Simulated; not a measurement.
**What TiSi (model cell, started as CsCl type) distorts into**

Which phase does TiSi (model cell, started as CsCl type) fall into along its unstable mode, and how much energy does it gain?

Main program and level: unnamed code; DFT PBEsol, scalar-relativistic, plane waves, PAW.

The structure was built from a prototype and need not be the compound's stable phase.

## (1) Set-up

The structure is cubic, space group Pm-3m (No. 221). Conventional cell: a = 3.079 Å, b = 3.079 Å, c = 3.079 Å, α = 90.00°, β = 90.00°, γ = 90.00°. Nearest to Ti lie 8 Si at 2.67 Å. Si has 8 Ti at 2.67 Å nearest. Farther neighbours are not listed.

As a file:

```cif
data_structure
_symmetry_space_group_name_H-M 'Pm-3m'
_symmetry_Int_Tables_number 221
_cell_length_a 3.0785
_cell_length_b 3.0785
_cell_length_c 3.0785
_cell_angle_alpha 90.000
_cell_angle_beta 90.000
_cell_angle_gamma 90.000
_cell_volume 29.18
loop_
_atom_site_label
_atom_site_type_symbol
_atom_site_symmetry_multiplicity
_atom_site_Wyckoff_symbol
_atom_site_fract_x
_atom_site_fract_y
_atom_site_fract_z
_atom_site_occupancy
Ti1 Ti 1 a 0.00000 0.00000 0.00000 1
Si1 Si 1 b 0.50000 0.50000 0.50000 1
```

## (2) Response at finite wavevector

The cell comes from relaxations at this level that are not shown. Stability and thermal properties need the whole zone. Linear response on a 4×4×4 q mesh gives force constants as far as a supercell of that size would.

Input file input.yaml:

```yaml
crystal:
  lattice:
    - [3.0785452698, 0.0, 0.0]
    - [0.0, 3.0785452698, 0.0]
    - [0.0, 0.0, 3.0785452698]
  atoms:
    - { symbol: Ti, position: [0.0, 0.0, 0.0] }
    - { symbol: Si, position: [0.5, 0.5, 0.5] }
kpoints:
  mp_grid: { grid: [12, 12, 12] }
hamiltonian:
  xc: pbesol
scf:
  occupations: { method: methfessel_paxton, width: 0.15 }
output:
  eigenvalues: true
phonons:
  method: dfpt
  qmesh: [4, 4, 4]
  temperatures: { t_max: 1000, t_step: 50 }
  qpath:
    path:
      - [[0.0, 0.0, 0.0], [0.0, 0.5, 0.0], [0.5, 0.5, 0.0], [0.0, 0.0, 0.0], [0.5, 0.5, 0.5], [0.0, 0.5, 0.0]]
      - [[0.5, 0.5, 0.5], [0.5, 0.5, 0.0]]
    npoints: 10
```

Run with:

```sh
$ dft run input.yaml --threads 4 --pin off --max-ram 7168MiB --backend cpu --events-out ev --progress --plain --runs-dir out
```

Numbers of over 12 decimals in the logs are rounded to 6 here.

Output:

```text
Engine: dft, aarch64-unknown-linux-gnu
Pseudopotentials: kind: paw
Pseudopotential: Ti, paw, valence charge 12, recommended cutoff 420 eV (normal), Ti.paw
Pseudopotential: Si, paw, valence charge 4, recommended cutoff 420 eV (normal), Si.paw
Functional definition: PBEsol
  exchange = pbesol_x
  correlation = pbesol_c
Crystal: 2 atoms, lattice volume = 29.177 Å³
Basis set: ecut = 420 eV, 587 PW (Γ), exchange–correlation on 48×48×48 points (8 copies of the dense FFT grid, shifted against one another)
Bands: 12, of which v1, the nominal top of the filled ones, is band 8 counted from 1 (7 counted from 0)
Symmetry: 48 space group operations
k-points: 84 of 1728
Non-local potential: Ti, projectors of the file, l = 0: 3, l = 1: 2, l = 2: 3, l = 3: 1
Non-local potential: Si, projectors of the file, l = 0: 2, l = 1: 2, l = 2: 2
PAW form: soft (Blöchl's): semilocal exchange-correlation on the pseudo side does not see the compensation charge
PAW frozen core: Ti, regenerated for the run's functional, and the local potential with it (the file was generated under x = pbe(κ = 0.804, μ = 0.219515), c = pbe(β = 0.066725))
PAW frozen core: Si, regenerated for the run's functional, and the local potential with it (the file was generated under x = pbe(κ = 0.804, μ = 0.219515), c = pbe(β = 0.066725))
PAW one-centre angular grid: Ti, 590 points (default); XC on 64 Gauss nodes
PAW one-centre angular grid: Si, 110 points (default); XC on 64 Gauss nodes
Initial density: superposition of atomic densities (neutral atoms: chi_scale 0, normalization atom), corrected by the library's trained network
Initial wavefunctions: pseudopotential atomic-orbital guess
Functional: x = pbesol(κ = 0.804, μ = 0.123457), c = pbesol(β = 0.046)
SCF iter   1: F=—  HF=-3096.096648 eV  |F-HF|=—  |Δ(HF+E_count)|=         —  Δρ=5.16e-3  dr2=1.29e-2  ethr=1.77e-3  ⟨swp⟩=5.0  Hψ=5329  notcnv=0
preconditioner: auto → none  [metal: Δε(μ)=0.028 eV  Ē_g=6.026 eV  σ=0.150 eV  W_gap=0.16  n_scr=6 (ndim 8)  ℏωp=19.4 eV  f_vac=0.000  D(μ)=3.27/eV (n_scr^D=32)  sad-step TF]
SCF iter   2: F=—  HF=-3096.095235 eV  |F-HF|=—  |Δ(HF+E_count)|=   1.41e-3  S|Δr|=    0.00e0  Δρ=3.84e-3  dr2=8.04e-3  ethr=8.09e-5  ⟨swp⟩=1.0  Hψ=1680  notcnv=0
SCF iter   3: F=—  HF=-3096.093582 eV  |F-HF|=—  |Δ(HF+E_count)|=   1.65e-3  S|Δr|=    0.00e0  Δρ=7.31e-4  dr2=9.36e-5  ethr=5.03e-5  ⟨swp⟩=2.1  Hψ=1221  notcnv=0
SCF iter   4: F=—  HF=-3096.093572 eV  |F-HF|=—  |Δ(HF+E_count)|=   1.04e-5  S|Δr|=    0.00e0  Δρ=1.40e-4  dr2=1.37e-6  ethr=5.85e-7  ⟨swp⟩=2.6  Hψ=1625  notcnv=0
SCF iter   5: F=—  HF=-3096.093572 eV  |F-HF|=—  |Δ(HF+E_count)|=   1.35e-7  S|Δr|=    0.00e0  Δρ=1.13e-5  dr2=4.34e-8  ethr=8.54e-9  ⟨swp⟩=2.4  Hψ=1352  notcnv=0
SCF iter   6: F=—  HF=-3096.093572 eV  |F-HF|=—  |Δ(HF+E_count)|=   6.91e-9  S|Δr|=    0.00e0  Δρ=1.30e-6  dr2=4.16e-10  ethr=2.71e-10  ⟨swp⟩=2.3  Hψ=1329  notcnv=0
SCF iter   7: F=-3096.093572 eV  HF=-3096.093572 eV  |F-HF|=9.09e-13  |Δ(HF+E_count)|=  5.32e-11  S|Δr|=    0.00e0  Δρ=5.66e-8  dr2=6.68e-13  ethr=1.00e-12  ⟨swp⟩=3.9  Hψ=4266  notcnv=0
SCF 1 converged in 7 iterations: F = -3096.093572 eV  dr2 = 6.68e-13
  greatest PAW one-centre occupation: 0.999 electrons in one spin orbital (limit 2), on the Ti atom at site 0 (counted from 0), in its partial waves of l = 0
Initial density: read from a saved state, or passed on in memory by an earlier SCF of this step, an earlier step, the calling program or the single point that the run made first
iter 1 solved again at ethr=6.88e-9 eV; its pass at ethr=3.10e-3 eV (dr2=1.10e-6 eV) is discarded
SCF iter   1: F=—  HF=-3096.093572 eV  |F-HF|=—  |Δ(HF+E_count)|=         —  Δρ=6.35e-8  dr2=3.84e-13  ethr=6.88e-9  ⟨swp⟩=3.0  Hψ=8410  notcnv=0
eigensolver tolerance schedule: the retry pair's looser diagonalisation over-reported the residual by 2867937.90 of it (diagonalisation noise at an unbounded share of the residual, at the tolerance the schedule requests for it); recorded, not acted on — ethr = c·dr2/N_el stays at c = 1.0e-1
preconditioner: auto → none  [metal: Δε(μ)=0.025 eV  Ē_g=6.052 eV  σ=0.150 eV  W_gap=0.14  n_scr=6 (ndim 8)  ℏωp=19.4 eV  f_vac=0.000  D(μ)=3.28/eV (n_scr^D=32)]
SCF iter   2: F=-3096.093572 eV  HF=-3096.093572 eV  |F-HF|=1.36e-12  |Δ(HF+E_count)|=  9.81e-10  S|Δr|=    0.00e0  Δρ=5.56e-8  dr2=1.16e-12  ethr=1.00e-12  ⟨swp⟩=4.2  Hψ=3676  notcnv=0
SCF 2 converged in 2 iterations: F = -3096.093572 eV  dr2 = 1.16e-12
phonons: the bands overlap, so this run is a metal and interpolates without the dipole-dipole term. If the crystal is really an insulator or semiconductor, its LO-TO splitting is missing
NSCF: frozen V_eff on 84 k-points
NSCF: frozen V_eff on 196 k-points
DFPT response loops at q = (0, 0, 0) (fractional): preconditioner auto → Kerker (q_TF=auto, 2.468 Å⁻¹) (partly filled bands, converged f_vac=0.000); β = 1.00, the filter's whole step (`scf.mixing.beta` (0.50) is not read by the response loops under this deck's `scf.mixing.preconditioner`; to damp them name `kerker` or `kerker_dos`, under which they read `scf.mixing.beta`, and type it under 1.00, their step now; both keys bind the ground state too); Broyden in place of MSR1
NSCF: frozen V_eff on 1176 k-points
DFPT response loops at q = (0, 0, 0.25) (fractional): mixed as the last ones told, above
NSCF: frozen V_eff on 686 k-points
DFPT response loops at q = (0, 0, -0.5) (fractional): mixed as the last ones told, above
NSCF: frozen V_eff on 2016 k-points
DFPT response loops at q = (0, 0.25, 0.25) (fractional): mixed as the last ones told, above
NSCF: frozen V_eff on 1176 k-points
DFPT response loops at q = (0, 0.25, -0.5) (fractional): mixed as the last ones told, above
NSCF: frozen V_eff on 686 k-points
DFPT response loops at q = (0, -0.5, -0.5) (fractional): mixed as the last ones told, above
NSCF: frozen V_eff on 1872 k-points
DFPT response loops at q = (0.25, 0.25, 0.25) (fractional): mixed as the last ones told, above
NSCF: frozen V_eff on 2016 k-points
DFPT response loops at q = (0.25, 0.25, -0.5) (fractional): mixed as the last ones told, above
NSCF: frozen V_eff on 1176 k-points
DFPT response loops at q = (0.25, -0.5, -0.5) (fractional): mixed as the last ones told, above
NSCF: frozen V_eff on 392 k-points
DFPT response loops at q = (-0.5, -0.5, -0.5) (fractional): mixed as the last ones told, above
SCF converged after 7 iterations
Stability not checked: this state was not tested for a lower state beside it, because cold or Methfessel-Paxton smearing, or corrected tetrahedra, fill the levels in a way that the test cannot read (fill_not_monotonic; see scf.lower_state_search)
Free energy (F): -3096.093572 eV
Harris-Foulkes:  -3096.093572 eV  (|F-HF|=9.09e-13)
Internal energy: -3096.093027 eV  (E = F + TS)
E sigma→0 (E₀):  -3096.093436 eV
Entropy (-TS):   -0.000545 eV (-0.273 meV/atom)
Fermi energy:    13.264895 eV
Step filling:    the computed levels leave a gap of 0.0152 eV = 0.1 smearing widths at the electron count; against every level under it full and every level over it empty, smearing changes F+E_penalty+E_count by +0.143 meV and its σ→0 estimate by +0.279 meV
--- Per-component energies (eV) ---
  E_band       = -127.331636
  E_kinetic    = 316.728291
  E_local      = -928.353150  (includes V_loc(G=0)·N_el)
  E_nonlocal   = 35.761761
  E_hartree    = 396.685520
  E_xc         = -153.543836
  E_vxc        = -171.172234  (∫ρ·V_xc dr)
  E_paw        = -1521.796854  (= ΣΔE_a)
  E_vpaw       = -173.667486  (= ΣTr[D̂ρ^β])
  E_aug_tail   = 0.000117  (compensation charges beyond the density's cutoff)
  E_ewald      = -1241.745820
  E_core_change = 0.170945  (= ΣΔE_core)
  E_smearing   = -0.000545  (= −TS)
  E_closure    = 0.000000  (closes the sum)
  Σ components = -3096.093572   (vs F -3096.093572, Δ=0.00e0)
--- Band table (eV; the first three rows and the last of 84) ---
  k-point 0: bands = [... 4 lower, 1.8219, 11.6352, 11.6352, 15.3784, 15.3784, 15.3784, 15.8607, 15.8607]
  k-point 1: bands = [... 4 lower, 1.9355, 11.4739, 11.6951, 14.8276, 14.8276, 15.3964, 15.6207, 16.4861]
  k-point 2: bands = [... 4 lower, 2.2703, 10.8903, 11.8669, 14.1820, 14.1820, 15.3517, 15.4461, 17.3627]
  k-point 83: bands = [... 4 lower, 8.8864, 8.8864, 8.8864, 9.8629, 16.2695, 16.2695, 16.2695, 16.6097]
--- Phonons (Γ-DFPT): 2 representative perturbations + reference (Σ response iterations 6) ---
  ASR residual: 8.262e-6 → 0.000e0 eV/Å²; symmetrization residual: 1.590e-6 eV/Å²
  ASR residual per site (eV/Å²): 8.26e-6 3.03e-6
  Γ frequencies (cm⁻¹): 0.00 0.00 0.00 275.55 275.55 275.55
--- Phonons (arbitrary-q DFPT): 10 irreducible q on the 4×4×4 mesh ---
  q = [0.0000, 0.0000, 0.0000] (star 1, of the zone-centre solve; hermiticity 6.44e-7, symmetrization 4.24e-12): -0.00 -0.00 0.00 275.55 275.55 275.55
  q = [0.0000, 0.0000, 0.2500] (star 6, 4 solved perturbations in 1848 linear systems a pass and spin channel, the states on 588 of 1728 k-point pairs; hermiticity 9.69e-7, symmetrization 3.17e-12): -119.40 -119.40 -107.96 261.22 261.22 279.04
  q = [0.0000, 0.0000, -0.5000] (star 3, 4 solved perturbations in 1078 linear systems a pass and spin channel, the states on 343 of 1728 k-point pairs; hermiticity 2.64e-14, symmetrization 1.57e-12): -114.28 -114.28 166.98 181.79 188.51 188.51
  q = [0.0000, 0.2500, 0.2500] (star 12, 4 solved perturbations in 3108 linear systems a pass and spin channel, the states on 1008 of 1728 k-point pairs; hermiticity 6.93e-7, symmetrization 7.64e-14): -193.58 -56.26 148.64 182.59 253.70 301.22
  q = [0.0000, 0.2500, -0.5000] (star 12, 6 solved perturbations on 588 of 1728 k-point pairs; hermiticity 2.73e-7, symmetrization 9.99e-15): -140.37 -94.76 107.84 203.60 266.76 271.35
  q = [0.0000, -0.5000, -0.5000] (star 3, 4 solved perturbations in 1078 linear systems a pass and spin channel, the states on 343 of 1728 k-point pairs; hermiticity 2.70e-8, symmetrization 4.10e-13): -191.42 -191.42 130.60 175.98 304.80 304.80
  q = [0.2500, 0.2500, 0.2500] (star 8, 2 solved perturbations on 936 of 1728 k-point pairs; hermiticity 4.59e-7, symmetrization 1.08e-12): -146.03 -146.03 83.82 242.20 264.84 264.84
  q = [0.2500, 0.2500, -0.5000] (star 12, 4 solved perturbations in 3108 linear systems a pass and spin channel, the states on 1008 of 1728 k-point pairs; hermiticity 3.17e-7, symmetrization 3.01e-13): -127.21 -111.69 128.73 175.92 265.79 274.12
  q = [0.2500, -0.5000, -0.5000] (star 6, 4 solved perturbations in 1848 linear systems a pass and spin channel, the states on 588 of 1728 k-point pairs; hermiticity 2.33e-9, symmetrization 2.51e-13): -110.17 -110.17 158.00 173.70 256.47 256.47
  q = [-0.5000, -0.5000, -0.5000] (star 1, 2 solved perturbations on 196 of 1728 k-point pairs; hermiticity 1.55e-14, symmetrization 2.55e-12): 80.87 80.87 80.87 164.57 164.57 164.57
  sum rule: each row above includes the acoustic sum rule's correction from the zone centre's row sums; it moved no ω² by more than (0.22 cm⁻¹)²
  mesh force constants: q→R imaginary residual 8.76e-18; ASR residual 8.262e-6 → 0.000e0 eV/Å²; symmetrization residual 1.998e-15 eV/Å²
  interpolated dispersion: 62 rows × 6 modes
  density of states and harmonic sums: on the 20×20×20 q-mesh, interpolated from the force constants of a 4×4×4 supercell (no non-analytic term)
  largest difference from the sums on the solved wave vectors: F 4.00e-2 eV, S 5.10e-5 and C_V 1.37e-5 eV/K
  zero-point energy: 0.052374 eV/cell   skipped modes (ω ≤ 0): 559, of them read as no rigid motion or as one in doubt: 556 (1.950e0 modes/cell left out, lowest -193.58 cm⁻¹)   left out of the sums: 3.25e-1 of the cell's modes: C_V's classical limit lies that fraction below 3 k_B per atom; for a crystal, a wire or a layer, F and S can be off by more, and a phonons.interpolated_qmesh denser along its periods is the remedy for the sampling
```

It took 2 min on 4 threads of Arm Neoverse V2, shared host; peak memory 1.2 GiB; 7.5 min of CPU time.

This step gave:

| Item | Value |
| --- | --- |
| volume per atom | 14.59 Å³ |
| gap on the k-mesh | 0 eV |
| sum-rule residual before enforcement | 8.26e-6 eV/Å² |
| lowest frequency on the path | -193.6 cm⁻¹ |
| point group | m-3m |
| highest frequency on the path or at a solved wavevector | 304.8 cm⁻¹ |
| highest optical mode at the zone centre (no LO-TO term) | 275.6 cm⁻¹ |
| lowest optical zone-centre mode | 275.6 cm⁻¹ |
| lowest mode on the q mesh (acoustic modes at Γ apart) | -193.6 cm⁻¹ |

Frequencies (cm⁻¹) solved at each irreducible wavevector; negative means imaginary. Frequencies by wavevector, by row:

| q in reciprocal lattice units | star | mode 1 | mode 2 | mode 3 | mode 4 | mode 5 | mode 6 |
| --- | --- | --- | --- | --- | --- | --- | --- |
| 0 0 0 | 1 | 0 | 0 | 0 | 275.6 | 275.6 | 275.6 |
| 0 0 0.25 | 6 | -119.4 | -119.4 | -108 | 261.2 | 261.2 | 279 |
| 0 0 -0.5 | 3 | -114.3 | -114.3 | 167 | 181.8 | 188.5 | 188.5 |
| 0 0.25 0.25 | 12 | -193.6 | -56.3 | 148.6 | 182.6 | 253.7 | 301.2 |
| 0 0.25 -0.5 | 12 | -140.4 | -94.8 | 107.8 | 203.6 | 266.8 | 271.4 |
| 0 -0.5 -0.5 | 3 | -191.4 | -191.4 | 130.6 | 176 | 304.8 | 304.8 |
| 0.25 0.25 0.25 | 8 | -146 | -146 | 83.8 | 242.2 | 264.8 | 264.8 |
| 0.25 0.25 -0.5 | 12 | -127.2 | -111.7 | 128.7 | 175.9 | 265.8 | 274.1 |
| 0.25 -0.5 -0.5 | 6 | -110.2 | -110.2 | 158 | 173.7 | 256.5 | 256.5 |
| -0.5 -0.5 -0.5 | 1 | 80.9 | 80.9 | 80.9 | 164.6 | 164.6 | 164.6 |

Interpolated from a 4×4×4 q mesh. The phonon branches at the labelled points (cm⁻¹):

| point | branch 1 | branch 2 | branch 3 | branch 4 | branch 5 | branch 6 |
| --- | --- | --- | --- | --- | --- | --- |
| Γ | 0 | 0 | 0 | 276 | 276 | 276 |
| halfway | -119 | -119 | -108 | 261 | 261 | 279 |
| X | -114 | -114 | 167 | 182 | 188 | 188 |
| halfway | -140 | -95 | 108 | 204 | 267 | 271 |
| M | -191 | -191 | 131 | 176 | 305 | 305 |
| halfway | -194 | -56 | 149 | 183 | 254 | 301 |
| Γ | 0 | 0 | 0 | 276 | 276 | 276 |
| halfway | -146 | -146 | 84 | 242 | 265 | 265 |
| R | 81 | 81 | 81 | 165 | 165 | 165 |
| halfway | -127 | -112 | 129 | 176 | 266 | 274 |
| X | -114 | -114 | 167 | 182 | 188 | 188 |
| jump to R | 81 | 81 | 81 | 165 | 165 | 165 |
| halfway | -110 | -110 | 158 | 174 | 256 | 256 |
| M | -191 | -191 | 131 | 176 | 305 | 305 |

The phonon branches as a text plot (rows in cm⁻¹):

```
    294 |           *************   ***                       ***
    274 |*****      *         ******   ****        ***
    253 |   ***    *      *  * *    *    ***       *  *      *
    232 |     *   *        **           *  **     *    *    *
    211 |      * * *      *** *      **          *     **  *
    191 |      **** *** **   *         *    **  *    *****
    170 |       **     *               *     ***** **    ********
    149 |                    *                    **    *   ****
    128 |      *    ******           **          *  *      *    *
    108 |                 *   *                      * *
     87 |         **       **       *   *    ****     *   *
     66 |                  **  *            *   *         *
     45 |                          *         *
     24 |          *            *                *    *
      4 |                        **
    -17 |         *
    -38 |*                       *         *     *     *   *
    -59 | *   *              *   * *        *
    -79 |  *                  * *        **       *  *      *
   -100 |   **   *        *    *         ***       *    *    *
   -121 |   ** *****            *   *               *  ***
   -142 |     *     *    *              *            **
   -162 |           **         *     ***                      *
   -183 |             *********                                **
         Γ      X      M          Γ            R        X|R     M
```

Symmetry leaves 10 wavevectors to solve. The lowest mode among them, the acoustic zeros apart, lies at q = (0, 0.25, 0.25) and is imaginary, 193.6i cm⁻¹, so the energy falls along it.

## (3) The mode frozen in, largest atomic shift 0 Å

The mode followed lies at q = (0, -0.5, -0.5) with frequency 191.4i cm⁻¹ and is 2-fold degenerate, one of the unstable modes though not the softest. At small amplitude the distorted cell has space group no. 65 by a symmetry search on the positions. The undistorted cell that holds it gives the zero of energy on the same k mesh.

System of this step: TiSi (model cell, started as CsCl type). It takes space group Pm-3m (No. 221, cubic). The conventional cell has a = 3.079 Å, b = 3.079 Å, c = 3.079 Å, α = 90.00°, β = 90.00°, γ = 90.00°. Ti has 8 Si at 2.67 Å nearest. Nearest to Si lie 8 Ti at 2.67 Å. Farther neighbours are not listed.

Input file input.yaml:

```yaml
crystal:
  lattice:
    - [-3.0785452698, 0.0, 0.0]
    - [0.0, -3.0785452698, -3.0785452698]
    - [0.0, -3.0785452698, 3.0785452698]
  atoms:
    - { symbol: Ti, position: [0.0, 0.0, 0.0] }
    - { symbol: Ti, position: [0.0, 0.5, 0.5] }
    - { symbol: Si, position: [0.5, 0.0, 0.5] }
    - { symbol: Si, position: [0.5, 0.5, 0.0] }
kpoints:
  mp_grid: { grid: [12, 8, 8] }
hamiltonian:
  xc: pbesol
scf:
  occupations: { method: methfessel_paxton, width: 0.15 }
output:
  forces: true
  stress: true
  eigenvalues: true
```

Output:

```text
[...]
Crystal: 4 atoms, lattice volume = 58.353 Å³
Basis set: ecut = 420 eV, 1139 PW (Γ), exchange–correlation on 48×60×60 points (8 copies of the dense FFT grid, shifted against one another)
Bands: 20, of which v1, the nominal top of the filled ones, is band 16 counted from 1 (15 counted from 0)
Symmetry: 32 space group operations
[...]
k-points: 105 of 768
[...]
--- Band table (eV; the first three rows and the last of 105) ---
  k-point 0: bands = [... 12 lower, 11.6353, 11.6366, 11.6951, 14.0467, 14.0467, 15.3793, 15.3802, 15.3802]
  k-point 1: bands = [... 12 lower, 11.5313, 11.6381, 12.1017, 13.9762, 14.0935, 14.6839, 14.8372, 15.3252]
  k-point 2: bands = [... 12 lower, 11.2608, 11.5351, 12.7300, 13.8088, 13.8283, 14.2284, 14.2867, 15.1707]
  k-point 104: bands = [... 12 lower, 9.8042, 9.8042, 11.6922, 11.6922, 14.0458, 14.0458, 14.0471, 14.0471]
[key lines of the parts left out:]
SCF converged after 6 iterations
Free energy (F): -6192.189059 eV
Fermi energy:    13.266869 eV
P = ⅓ Tr σ = -0.0234 GPa (-0.234 kbar)
```

Wall time 1.4 s (4 threads); peak memory 0.4 GiB.

This step gave:

```
pressure                         : -0.02338 GPa
energy from the undistorted cell : 0 meV/atom
```

The run ends at a pressure of -0.02 GPa.

(Continued in part 2 of 3.)

[Logs are printed without paths, hosts, clocks, repeated set-up lines and the standing remarks that a program may print on its own settings, such as how far it seeks lower states.]

[Hosts, paths, dates, database ids (printed as entryN), source tags and the programs' standing remarks are cut or masked in the printed files.]
